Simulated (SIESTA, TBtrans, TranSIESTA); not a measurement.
# 1 layer of MgO(001) between V(100) leads: electron transport, first of a series, part 2 of 2

How does the conductance change along a series of junctions, the first being 1 layer of MgO(001) between V(100) leads? The current runs along the third cell vector; the first and last atoms are layers of the leads.

SIESTA 5.4.2, TranSIESTA 5.4.2 and TBtrans 5.4.2; PBE, numerical atomic orbitals (SZP), PseudoDojo norm-conserving files converted to PSML; Green functions with half-infinite leads (the session's first sound run).

So far, conductance (G₀): step 4 (T(E) at 0 V, 19 atoms, case layers 1) 0.430; step 6 (20 atoms, case layers 2) 0.0569; step 8 (23 atoms, case layers 3) 0.00362.

## 10. T(E) at 0 V, 24 atoms, case layers 4

This step: PBE, numerical atomic orbitals (SZP), PseudoDojo norm-conserving files converted to PSML; open system by non-equilibrium Green functions (TBtrans 5.4.2).

TBT.fdf reads:

```
TS.Voltage 0 eV
%block TBT.k
  18 0 0 0.0
  0 18 0 0.0
  0 0 1 0.0
%endblock TBT.k
%block TBT.Contour.line
  from -1.02 eV to 1.02 eV
  delta 0.04 eV
  method mid-rule
%endblock TBT.Contour.line
TBT.T.Bulk true
TBT.DOS.Gf true
TBT.T.Eig 0
TBT.Elecs.Eta 0.0001 eV
%include DEV.fdf
```

The run is started by

```
> OMP_NUM_THREADS=1 mpirun -n 4 tbtrans TBT.fdf > s3.tbt0.out
```

Wall time 1.8 min (4 MPI ranks of Arm Neoverse V1, shared host); peak memory 0.2 GiB.

One spin. Table of transmission by energy, zero at the Fermi level:

```csv
energy (eV),transmission
-1.000,7.0e-5
-0.920,7.9e-5
-0.880,7.7e-5
-0.800,9.9e-5
-0.720,1.3e-4
-0.640,2.1e-4
-0.600,1.5e-4
-0.520,9.5e-5
-0.440,9.5e-5
-0.360,8.5e-5
-0.320,1.2e-4
-0.240,9.7e-5
-0.160,1.0e-4
-0.120,1.1e-4
-0.040,3.4e-4
0.000,4.7e-4
0.040,3.0e-4
0.120,0.0324
0.160,0.00203
0.240,0.00305
0.280,0.00798
0.320,0.00206
0.360,0.00603
0.400,0.0152
0.440,6.3e-4
0.520,0.00153
0.600,0.00234
0.640,0.00362
0.720,0.0204
0.760,0.0215
0.800,0.0109
0.880,0.00525
0.920,0.00474
1.000,0.00699
```

The conductance is 6.4e-4 G0, 0.0015 times that of the case layers 1. That is a thermal mean; T at the Fermi level itself gives 4.7e-4 G0, and T(E) is not smooth near it. One point of the energy grid, at +0.12 eV, carries about 57 % of the thermally weighted sum, so the grid doesn't resolve T(E) there and the value is uncertain. Per area that is a resistance of 1.81 Ω µm².

## 11. The junction at zero bias, 27 atoms, case layers 5

This step: PBE, numerical atomic orbitals (SZP), PseudoDojo norm-conserving files converted to PSML; open system by non-equilibrium Green functions (TranSIESTA 5.4.2).

System of this step: 5 layers of MgO(001) between V(100) leads. The cell holds 27 atoms: 17 V, 5 O and 5 Mg. Cell: a = 2.990 Å, b = 2.990 Å, c = 36.700 Å, α = 90.0°, β = 90.0°, γ = 90.0°. Regions: left electrode layer, 6 atoms (6 V); scattering region, 15 atoms (5 V, 5 O and 5 Mg); right electrode layer, 6 atoms (6 V). The structure's axis is c.

Changed here: layers 5.

DEV.fdf reads:

```
SystemLabel DEV
NumberOfAtoms 27
NumberOfSpecies 3
%block ChemicalSpeciesLabel
  1 23 V
  2 8 O
  3 12 Mg
%endblock ChemicalSpeciesLabel
LatticeConstant 1.0 Ang
%block LatticeVectors
  2.990000 0.000000 0.000000
  0.000000 2.990000 0.000000
  0.000000 0.000000 36.700000
%endblock LatticeVectors
AtomicCoordinatesFormat Ang
%block AtomicCoordinatesAndAtomicSpecies
  0.000000 0.000000 0.747500 1
  1.495000 1.495000 2.242500 1
  0.000000 0.000000 3.737500 1
  1.495000 1.495000 5.232500 1
  0.000000 0.000000 6.727500 1
  1.495000 1.495000 8.222500 1
  0.000000 0.000000 9.717500 1
  1.495000 1.495000 11.212500 1
  1.495000 1.495000 13.362500 2
  0.000000 0.000000 13.362500 3
  0.000000 0.000000 15.482500 2
  1.495000 1.495000 15.482500 3
  1.495000 1.495000 17.602500 2
  0.000000 0.000000 17.602500 3
  0.000000 0.000000 19.722500 2
  1.495000 1.495000 19.722500 3
  1.495000 1.495000 21.842500 2
  0.000000 0.000000 21.842500 3
  1.495000 1.495000 23.992500 1
  0.000000 0.000000 25.487500 1
  1.495000 1.495000 26.982500 1
  0.000000 0.000000 28.477500 1
  1.495000 1.495000 29.972500 1
  0.000000 0.000000 31.467500 1
  1.495000 1.495000 32.962500 1
  0.000000 0.000000 34.457500 1
  1.495000 1.495000 35.952500 1
%endblock AtomicCoordinatesAndAtomicSpecies
XC.Functional GGA
XC.Authors PBE
PAO.BasisSize SZP
PAO.EnergyShift 0.01 Ry
PAO.SplitNorm 0.15
Mesh.Cutoff 300 Ry
ElectronicTemperature 300 K
Spin non-polarized
MaxSCFIterations 200
SCF.MustConverge true
SCF.DM.Tolerance 0.002
SCF.H.Tolerance 0.03 eV
TS.SCF.DM.Tolerance 0.0001
TS.SCF.H.Tolerance 2.205e-04 Ry
SCF.Mixer.Method Pulay
SCF.Mixer.Weight 0.05
SCF.Mixer.History 10
WriteMullikenPop 1
%block kgrid.MonkhorstPack
  10 0 0 0.0
  0 10 0 0.0
  0 0 2 0.0
%endblock kgrid.MonkhorstPack
%block TS.Elecs
  Left
  Right
%endblock TS.Elecs
%block TS.Elec.Left
  HS ELEC.TSHS
  DM-init bulk
  chemical-potential Left
  semi-inf-direction -A3
  electrode-position 1
  bulk true
  Eta 0.0001 eV
  Out-of-core true
  tbt.Out-of-core false
%endblock TS.Elec.Left
%block TS.Elec.Right
  HS ELEC.TSHS
  DM-init bulk
  chemical-potential Right
  semi-inf-direction +A3
  electrode-position end -1
  bulk true
  Eta 0.0001 eV
  Out-of-core true
  tbt.Out-of-core false
%endblock TS.Elec.Right
%block TS.ChemPots
  Left
  Right
%endblock TS.ChemPots
%block TS.ChemPot.Left
  mu V/2
  contour.eq
    begin
      C-Left
      T-Left
    end
%endblock TS.ChemPot.Left
%block TS.Contour.C-Left
  part circle
  from -100.0 eV + V/2 to -10 kT + V/2
  points 40
  method g-legendre
%endblock TS.Contour.C-Left
%block TS.Contour.T-Left
  part tail
  from prev to inf
  points 10
  method g-fermi
%endblock TS.Contour.T-Left
%block TS.ChemPot.Right
  mu -V/2
  contour.eq
    begin
      C-Right
      T-Right
    end
%endblock TS.ChemPot.Right
%block TS.Contour.C-Right
  part circle
  from -100.0 eV - V/2 to -10 kT - V/2
  points 40
  method g-legendre
%endblock TS.Contour.C-Right
%block TS.Contour.T-Right
  part tail
  from prev to inf
  points 10
  method g-fermi
%endblock TS.Contour.T-Right
TS.Elecs.Neglect.Principal true
TS.Contours.Eq.Pole 2.5 eV
%block TS.Contours.nEq
  neq
%endblock TS.Contours.nEq
%block TS.Contour.nEq.neq
  part line
  from -|V|/2 - 5 kT to |V|/2 + 5 kT
  delta 0.02 eV
  method mid-rule
%endblock TS.Contour.nEq.neq
Diag.ParallelOverK true
SaveElectrostaticPotential true
DM.UseSaveDM true
SolutionMethod transiesta
TS.Voltage 0 eV
TS.SCF.dQ.Converge false
TS.Contours.nEq.Eta 0.005 eV
```

The run is started by

```
> OMP_NUM_THREADS=1 mpirun -n 4 siesta DEV.fdf > s4.scf0.out
```

It took 5.6 min on 4 MPI ranks; peak memory 1 GiB.

The open region is not held to a fixed charge; it ends 9.4e-4 electron under neutrality, which is small. The largest force on an atom between the electrode layers and over 3 Å from them is 1.0 eV/Å, so this geometry lies well off its minimum at this level.

## 12. T(E) at 0 V, 27 atoms, case layers 5

This step: PBE, numerical atomic orbitals (SZP), PseudoDojo norm-conserving files converted to PSML; open system by non-equilibrium Green functions (TBtrans 5.4.2).

TBT.fdf is that of step 10.

The run is started by

```
> OMP_NUM_THREADS=1 mpirun -n 4 tbtrans TBT.fdf > s4.tbt0.out
```

The job ended after 1.9 min (4 MPI ranks; peak memory 0.2 GiB).

One spin. Transmission against energy, zero at the Fermi level:

energy (eV), log10 transmission and a bar from the least value:
```
   -1.000       -4.9 #
   -0.960       -2.5 #######################
   -0.880       -5.1 
   -0.840       -5.0 
   -0.800       -4.9 #
   -0.720       -4.3 #######
   -0.680       -4.4 ######
   -0.640       -4.7 ###
   -0.560       -4.1 #########
   -0.520       -4.7 ###
   -0.440       -4.8 ##
   -0.400       -4.3 ######
   -0.360       -4.7 ###
   -0.280       -4.2 ########
   -0.240       -4.7 ###
   -0.200       -4.7 ###
   -0.120       -4.6 ####
   -0.080       -4.5 #####
   -0.040       -4.2 ########
    0.000       -4.1 #########
    0.040       -4.1 ########
    0.080       -3.7 ############
    0.120       -2.0 ###########################
    0.200       -2.9 ###################
    0.240       -2.8 ####################
    0.280       -2.2 ##########################
    0.320       -2.1 ###########################
    0.360       -2.2 #########################
    0.400       -2.0 ############################
    0.440       -3.9 ###########
    0.520       -3.1 ##################
    0.560       -2.8 ####################
    0.640       -2.3 #########################
    0.680       -1.8 #############################
    0.720       -1.7 ##############################
    0.800       -2.3 #########################
    0.840       -2.4 ########################
    0.880       -2.2 #########################
    0.960       -2.0 ###########################
    1.000       -1.8 #############################
```

The conductance is 1.6e-4 G0, 3.7e-4 times that of the case layers 1. That is a thermal mean; T at the Fermi level itself gives 8.8e-5 G0, and T(E) is not smooth near it. One point of the energy grid, at +0.12 eV, carries about 64 % of the thermally weighted sum, so the grid doesn't resolve T(E) there and the value is uncertain. Per area that is a resistance of 7.17 Ω µm².

## 13. The junction at zero bias, 28 atoms, case layers 6

This step: PBE, numerical atomic orbitals (SZP), PseudoDojo norm-conserving files converted to PSML; open system by non-equilibrium Green functions (TranSIESTA 5.4.2).

System of this step: 6 layers of MgO(001) between V(100) leads. The cell holds 28 atoms: 16 V, 6 O and 6 Mg. Cell: a = 2.990 Å, b = 2.990 Å, c = 37.325 Å, α = 90.0°, β = 90.0°, γ = 90.0°. Regions: left electrode layer, 6 atoms (6 V); scattering region, 16 atoms (4 V, 6 O and 6 Mg); right electrode layer, 6 atoms (6 V). The structure's axis is c.

Changed here: layers 6.

Edit DEV.fdf of step 11 so:

```diff
@@ -1,3 +1,3 @@
 SystemLabel DEV
-NumberOfAtoms 27
+NumberOfAtoms 28
 NumberOfSpecies 3
@@ -12,3 +12,3 @@
   0.000000 2.990000 0.000000
-  0.000000 0.000000 36.700000
+  0.000000 0.000000 37.325000
 %endblock LatticeVectors
@@ -34,11 +34,12 @@
   0.000000 0.000000 21.842500 3
-  1.495000 1.495000 23.992500 1
-  0.000000 0.000000 25.487500 1
-  1.495000 1.495000 26.982500 1
-  0.000000 0.000000 28.477500 1
-  1.495000 1.495000 29.972500 1
-  0.000000 0.000000 31.467500 1
-  1.495000 1.495000 32.962500 1
-  0.000000 0.000000 34.457500 1
-  1.495000 1.495000 35.952500 1
+  0.000000 0.000000 23.962500 2
+  1.495000 1.495000 23.962500 3
+  0.000000 0.000000 26.112500 1
+  1.495000 1.495000 27.607500 1
+  0.000000 0.000000 29.102500 1
+  1.495000 1.495000 30.597500 1
+  0.000000 0.000000 32.092500 1
+  1.495000 1.495000 33.587500 1
+  0.000000 0.000000 35.082500 1
+  1.495000 1.495000 36.577500 1
 %endblock AtomicCoordinatesAndAtomicSpecies
```

The run is started by

```
> OMP_NUM_THREADS=1 mpirun -n 4 siesta DEV.fdf > s5.scf0.out
```

The job ended after 4.5 min (4 MPI ranks; peak memory 1 GiB).

The open region is not held to a fixed charge; it ends 0.0029 electron under neutrality, which is small. The largest force on an atom between the electrode layers and over 3 Å from them is 1.0 eV/Å, so this geometry lies well off its minimum at this level.

## 14. T(E) at 0 V, 28 atoms, case layers 6

This step: PBE, numerical atomic orbitals (SZP), PseudoDojo norm-conserving files converted to PSML; open system by non-equilibrium Green functions (TBtrans 5.4.2).

TBT.fdf is that of step 12.

The run is started by

```
> OMP_NUM_THREADS=1 mpirun -n 4 tbtrans TBT.fdf > s5.tbt0.out
```

Wall time 1.9 min (4 MPI ranks); peak memory 0.21 GiB.

One spin. Table of transmission by energy, zero at the Fermi level:

```csv
energy (eV),transmission
-1.000,3.3e-6
-0.960,8.5e-5
-0.880,2.2e-6
-0.840,2.5e-6
-0.800,3.1e-6
-0.720,7.6e-6
-0.680,4.8e-6
-0.640,6.6e-6
-0.560,5.1e-5
-0.520,8.4e-6
-0.440,3.1e-6
-0.400,6.0e-6
-0.360,4.6e-6
-0.280,1.3e-5
-0.240,5.6e-6
-0.200,5.9e-6
-0.120,5.6e-6
-0.080,6.8e-6
-0.040,9.9e-6
0.000,1.1e-5
0.040,1.5e-5
0.080,4.0e-5
0.120,0.00300
0.200,2.8e-4
0.240,6.9e-4
0.280,0.00321
0.320,0.0106
0.360,0.00212
0.400,0.00185
0.440,6.9e-5
0.520,5.5e-4
0.560,0.00104
0.640,0.00440
0.680,0.0207
0.720,0.0137
0.800,0.00467
0.840,0.00522
0.880,0.0118
0.960,0.0174
1.000,0.0165
```

The conductance is 3.6e-5 G0, 8.5e-5 times that of the case layers 1. That is a thermal mean; T at the Fermi level itself gives 1.1e-5 G0. The thermopower is negative, since T(E) rises through the Fermi level. One point of the energy grid, at +0.12 eV, carries about 77 % of the thermally weighted sum, so the grid doesn't resolve T(E) there and the value is uncertain. Per area that is a resistance of 31.6 Ω µm².

## 15. Self-consistent junction, 0 V, 31 atoms, case layers 7

This step: PBE, numerical atomic orbitals (SZP), PseudoDojo norm-conserving files converted to PSML; open system by non-equilibrium Green functions (TranSIESTA 5.4.2).

System of this step: 7 layers of MgO(001) between V(100) leads. The cell holds 31 atoms: 17 V, 7 O and 7 Mg. Its edges and angles: a = 2.990 Å, b = 2.990 Å, c = 40.940 Å, α = 90.0°, β = 90.0°, γ = 90.0°. Regions: left electrode layer, 6 atoms (6 V); scattering region, 19 atoms (5 V, 7 O and 7 Mg); right electrode layer, 6 atoms (6 V). The structure's axis is c.

Changed here: layers 7.

Edit DEV.fdf of step 13 so:

```diff
@@ -1,3 +1,3 @@
 SystemLabel DEV
-NumberOfAtoms 28
+NumberOfAtoms 31
 NumberOfSpecies 3
@@ -12,3 +12,3 @@
   0.000000 2.990000 0.000000
-  0.000000 0.000000 37.325000
+  0.000000 0.000000 40.940000
 %endblock LatticeVectors
@@ -36,10 +36,13 @@
   1.495000 1.495000 23.962500 3
-  0.000000 0.000000 26.112500 1
-  1.495000 1.495000 27.607500 1
-  0.000000 0.000000 29.102500 1
-  1.495000 1.495000 30.597500 1
-  0.000000 0.000000 32.092500 1
-  1.495000 1.495000 33.587500 1
-  0.000000 0.000000 35.082500 1
-  1.495000 1.495000 36.577500 1
+  1.495000 1.495000 26.082500 2
+  0.000000 0.000000 26.082500 3
+  1.495000 1.495000 28.232500 1
+  0.000000 0.000000 29.727500 1
+  1.495000 1.495000 31.222500 1
+  0.000000 0.000000 32.717500 1
+  1.495000 1.495000 34.212500 1
+  0.000000 0.000000 35.707500 1
+  1.495000 1.495000 37.202500 1
+  0.000000 0.000000 38.697500 1
+  1.495000 1.495000 40.192500 1
 %endblock AtomicCoordinatesAndAtomicSpecies
```

The run is started by

```
> OMP_NUM_THREADS=1 mpirun -n 4 siesta DEV.fdf > s6.scf0.out
```

Wall time 6.9 min (4 MPI ranks); peak memory 1.1 GiB.

The open region is not held to a fixed charge; it ends 0.001 electron under neutrality, which is small. The largest force on an atom between the electrode layers and over 3 Å from them is 1.0 eV/Å, so this geometry lies well off its minimum at this level.

## 16. Transmission at zero bias, 31 atoms, case layers 7

This step: PBE, numerical atomic orbitals (SZP), PseudoDojo norm-conserving files converted to PSML; open system by non-equilibrium Green functions (TBtrans 5.4.2).

TBT.fdf is that of step 14.

The run is started by

```
> OMP_NUM_THREADS=1 mpirun -n 4 tbtrans TBT.fdf > s6.tbt0.out
```

Elapsed: 2 min, on 4 MPI ranks; peak memory 0.22 GiB.

One spin. The transmission by energy, zero at the Fermi level:

energy (eV), log10 transmission and a bar from the least value:
```
   -1.000       -6.0 ##
   -0.960       -4.7 ##########
   -0.880       -6.2 #
   -0.840       -6.2 
   -0.800       -6.2 
   -0.720       -5.9 ###
   -0.680       -6.2 #
   -0.640       -6.3 
   -0.560       -6.0 ##
   -0.520       -6.1 #
   -0.440       -6.1 #
   -0.400       -5.9 ###
   -0.360       -6.0 ##
   -0.280       -5.5 #####
   -0.240       -5.9 ##
   -0.200       -5.8 ###
   -0.120       -5.9 ###
   -0.080       -5.8 ###
   -0.040       -5.6 ####
    0.000       -5.5 #####
    0.040       -5.4 ######
    0.080       -5.1 ########
    0.120       -3.3 ###################
    0.200       -4.2 #############
    0.240       -3.3 ####################
    0.280       -2.4 #########################
    0.320       -2.2 ##########################
    0.360       -2.9 ######################
    0.400       -2.9 ######################
    0.440       -4.2 #############
    0.520       -3.4 ###################
    0.560       -3.1 #####################
    0.640       -2.4 #########################
    0.680       -1.7 ##############################
    0.720       -1.9 #############################
    0.800       -1.8 #############################
    0.840       -1.9 ############################
    0.880       -2.1 ###########################
    0.960       -2.1 ###########################
    1.000       -1.9 #############################
```

The conductance is 8.6e-6 G0, 2.0e-5 times that of the case layers 1. That is a thermal mean; T at the Fermi level itself gives 3.4e-6 G0. The thermopower is negative, since T(E) rises through the Fermi level. One point of the energy grid, at +0.12 eV, carries about 65 % of the thermally weighted sum, so the grid doesn't resolve T(E) there and the value is uncertain. Per area that is a resistance of 134 Ω µm².

## 17. The series together

Results by setting:

```csv
case,conductance (G₀)
layers 1,0.4297
layers 2,0.05693
layers 3,0.003622
layers 4,6.38e-4
layers 5,1.61e-4
layers 6,3.65e-5
layers 7,8.62e-6
```

The runs together. Transmission against energy, zero at the Fermi level:

```csv
energy (eV),layers 1,layers 2,layers 3,layers 5,layers 6,layers 7
-1.000,0.259,0.0127,9.8e-4,1.2e-5,3.3e-6,1.0e-6
-0.960,0.294,0.0282,0.00111,0.00323,8.5e-5,2.0e-5
-0.920,0.286,0.0165,1.0e-3,1.2e-5,2.6e-6,8.2e-7
-0.840,0.259,0.0180,0.00103,9.1e-6,2.5e-6,6.3e-7
-0.760,0.235,0.0382,0.00109,6.8e-5,1.1e-5,2.0e-6
-0.720,0.268,0.0371,9.7e-4,5.2e-5,7.6e-6,1.4e-6
-0.680,0.259,0.0335,0.00106,3.6e-5,4.8e-6,6.5e-7
-0.600,0.205,0.0300,0.00262,5.4e-5,1.0e-5,1.6e-5
-0.520,0.238,0.0372,6.1e-4,2.0e-5,8.4e-6,7.3e-7
-0.440,0.249,0.0384,0.00124,1.4e-5,3.1e-6,7.4e-7
-0.360,0.282,0.0525,0.00151,1.9e-5,4.6e-6,9.5e-7
-0.280,0.319,0.0761,0.00343,6.1e-5,1.3e-5,2.9e-6
-0.200,0.352,0.0533,0.00264,2.0e-5,5.9e-6,1.8e-6
-0.120,0.321,0.0478,0.00248,2.3e-5,5.6e-6,1.4e-6
-0.040,0.389,0.0593,0.00403,6.7e-5,9.9e-6,2.3e-6
0.000,0.454,0.0570,0.00420,8.8e-5,1.1e-5,3.4e-6
0.040,0.458,0.0511,0.00205,7.7e-5,1.5e-5,4.2e-6
0.120,0.482,0.109,0.0346,0.00951,0.00300,5.0e-4
0.200,0.425,0.0962,0.0103,0.00117,2.8e-4,5.8e-5
0.280,0.328,0.0612,0.0133,0.00644,0.00321,0.00382
0.360,0.349,0.0207,0.00551,0.00614,0.00212,0.00116
0.440,0.201,0.00669,0.00462,1.3e-4,6.9e-5,5.9e-5
0.520,0.227,0.00823,0.00679,8.6e-4,5.5e-4,4.4e-4
0.600,0.196,0.0163,0.00423,0.00220,0.00165,0.00130
0.680,0.191,0.0108,0.00614,0.0174,0.0207,0.0213
0.760,0.166,0.0107,0.0192,0.00834,0.00604,0.00959
0.840,0.138,0.0214,0.0186,0.00390,0.00522,0.0116
0.920,0.134,0.0268,0.00876,0.00637,0.0152,0.00641
1.000,0.112,0.0173,0.00779,0.0168,0.0165,0.0126
```

## 18. Trend over the series

This step: conductance over a series of junctions (SIESTA post-processed).

The members are gathered to read the trend.

The conductance by layers:

```csv
layers,"conductance (G0 = 2e²/h, a cell)"
1.00,0.430
2.00,0.0569
3.00,0.00362
4.00,6.4e-4
5.00,1.6e-4
6.00,3.6e-5
7.00,8.6e-6
```

## 19. What came out

```yaml
conductance_layers_1: 0.430 G₀
conductance_layers_7: 8.6e-6 G₀
```

**Reading.** The conductance goes from 0.430 to 8.6e-6 G0 as the number of layers goes from 1 to 7, falling at every step. Past the first member it decays as exp(−βx) with β = 1.69 per layer, though the points scatter about that line. By hand from the second and last members: ln(0.0569 / 8.6e-6) / (7 − 2) = 1.76. In the case layers 1 the junction passes 17 % of what the lead's channels allow. The geometry stands as built, unrelaxed; at zero bias the first case bears forces up to 0.61 eV/Å on atoms away from the electrode layers. In the case layers 5 T(E) doesn't run one way near the Fermi level; it lies from 3.5e-5 to 2.0e-4 within 0.08 eV. The transverse mesh and the energy step were not refined, so the conductance is not shown to be converged. TranSIESTA warns that the electrodes have fewer than the 20 k-points along the current that it recommends. The barrier is strained to the lead's lattice, with one termination and registry; semilocal functionals give it too small a gap. Of the session's 25 records, 9 are not shown: repeated electrode runs and relaxations, cycles of the same form as earlier ones, some side tests of settings, or summaries that rest on unsound runs.

[Logs are printed without paths, hosts, clocks, repeated set-up lines and the standing remarks that a program may print on its own settings, such as how far it seeks lower states.]

[Hosts, paths, dates, database ids (printed as entryN), source tags and the programs' standing remarks are cut or masked in the printed files.]
